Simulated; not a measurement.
**What do other settings change for random alloy of the monolayer 2H WS2-WSe2 line, x = 0.24 (75 atoms)?**

The cell holds 75 atoms: 25 W, 38 S and 12 Se. Its edges and angles: a = 16.075 Å, b = 16.075 Å, c = 18.500 Å, α = 90.0°, β = 90.0°, γ = 120.0°. It derives from WS2 (monolayer 2H WS2-WSe2) and WSe2, repeated 5×5×1. Monolayer 2H WS2-WSe2: 75 atoms, 12 of 50 S sites given to Se at random, cell and internal coordinates interpolated linearly between the end members (Vegard's rule); not relaxed, displaced by a Gaussian of 0.02 Å. Lattice constants are starting values near those of PBE. Vacuum lies along c.

Geometry: as built.

Reference run: Kohn-Sham DFT, PBE, PAW (set soft_2), plane waves, cutoff 420 eV, Γ point, gaussian smearing of 0.025 eV.

```
r.m.s. force component                           : 0.875 eV/Å
gap (highest filled to lowest empty level) : 2.075 eV
SCF cycles                                       : 12
time                                             : 53 s on 4 threads of AMD EPYC 7R13 (Zen 3), shared host
```

**Question.** The same geometry is run again with each of these changes. How far do the results move, and how long does each run take?
- functional HSE06
- functional r2SCAN (500 eV)
- functional LDA
- functional PBEsol

Each row is set against the plane-wave reference (Kohn-Sham DFT, PBE, PAW (set soft_2), plane waves; r.m.s. force component 0.875 eV/Å). Times are for 4 threads of AMD EPYC 7R13 (Zen 3), shared host. The reference's time includes grids, which some other runs skip.

```tsv
run	Δ force, r.m.s. (meV/Å)	share of r.m.s. force (%)	Δ gap (eV)	cycles	time	host memory (GiB)
reference	-	-	-	12	53 s	5.2
functional HSE06	241	27.5	0.597	27	15 min	12
functional r2SCAN (500 eV)	146	16.6	0.138	13	2.2 min	11
functional LDA	321	36.6	-0.0237	13	52 s	4.8
functional PBEsol	188	21.5	-0.0087	12	52 s	5.2
```

Among the changes of functional, dispersion, potentials or spin set against this reference, functional LDA moves the forces most, by 321 meV/Å r.m.s. (37 %). The gap changes by +0.60 eV with HSE06. 

[Logs are printed without paths, hosts, clocks, repeated set-up lines and the standing remarks that a program may print on its own settings, such as how far it seeks lower states.]

[Hosts, paths, dates, database ids (printed as entryN), source tags and the programs' standing remarks are cut or masked in the printed files.]
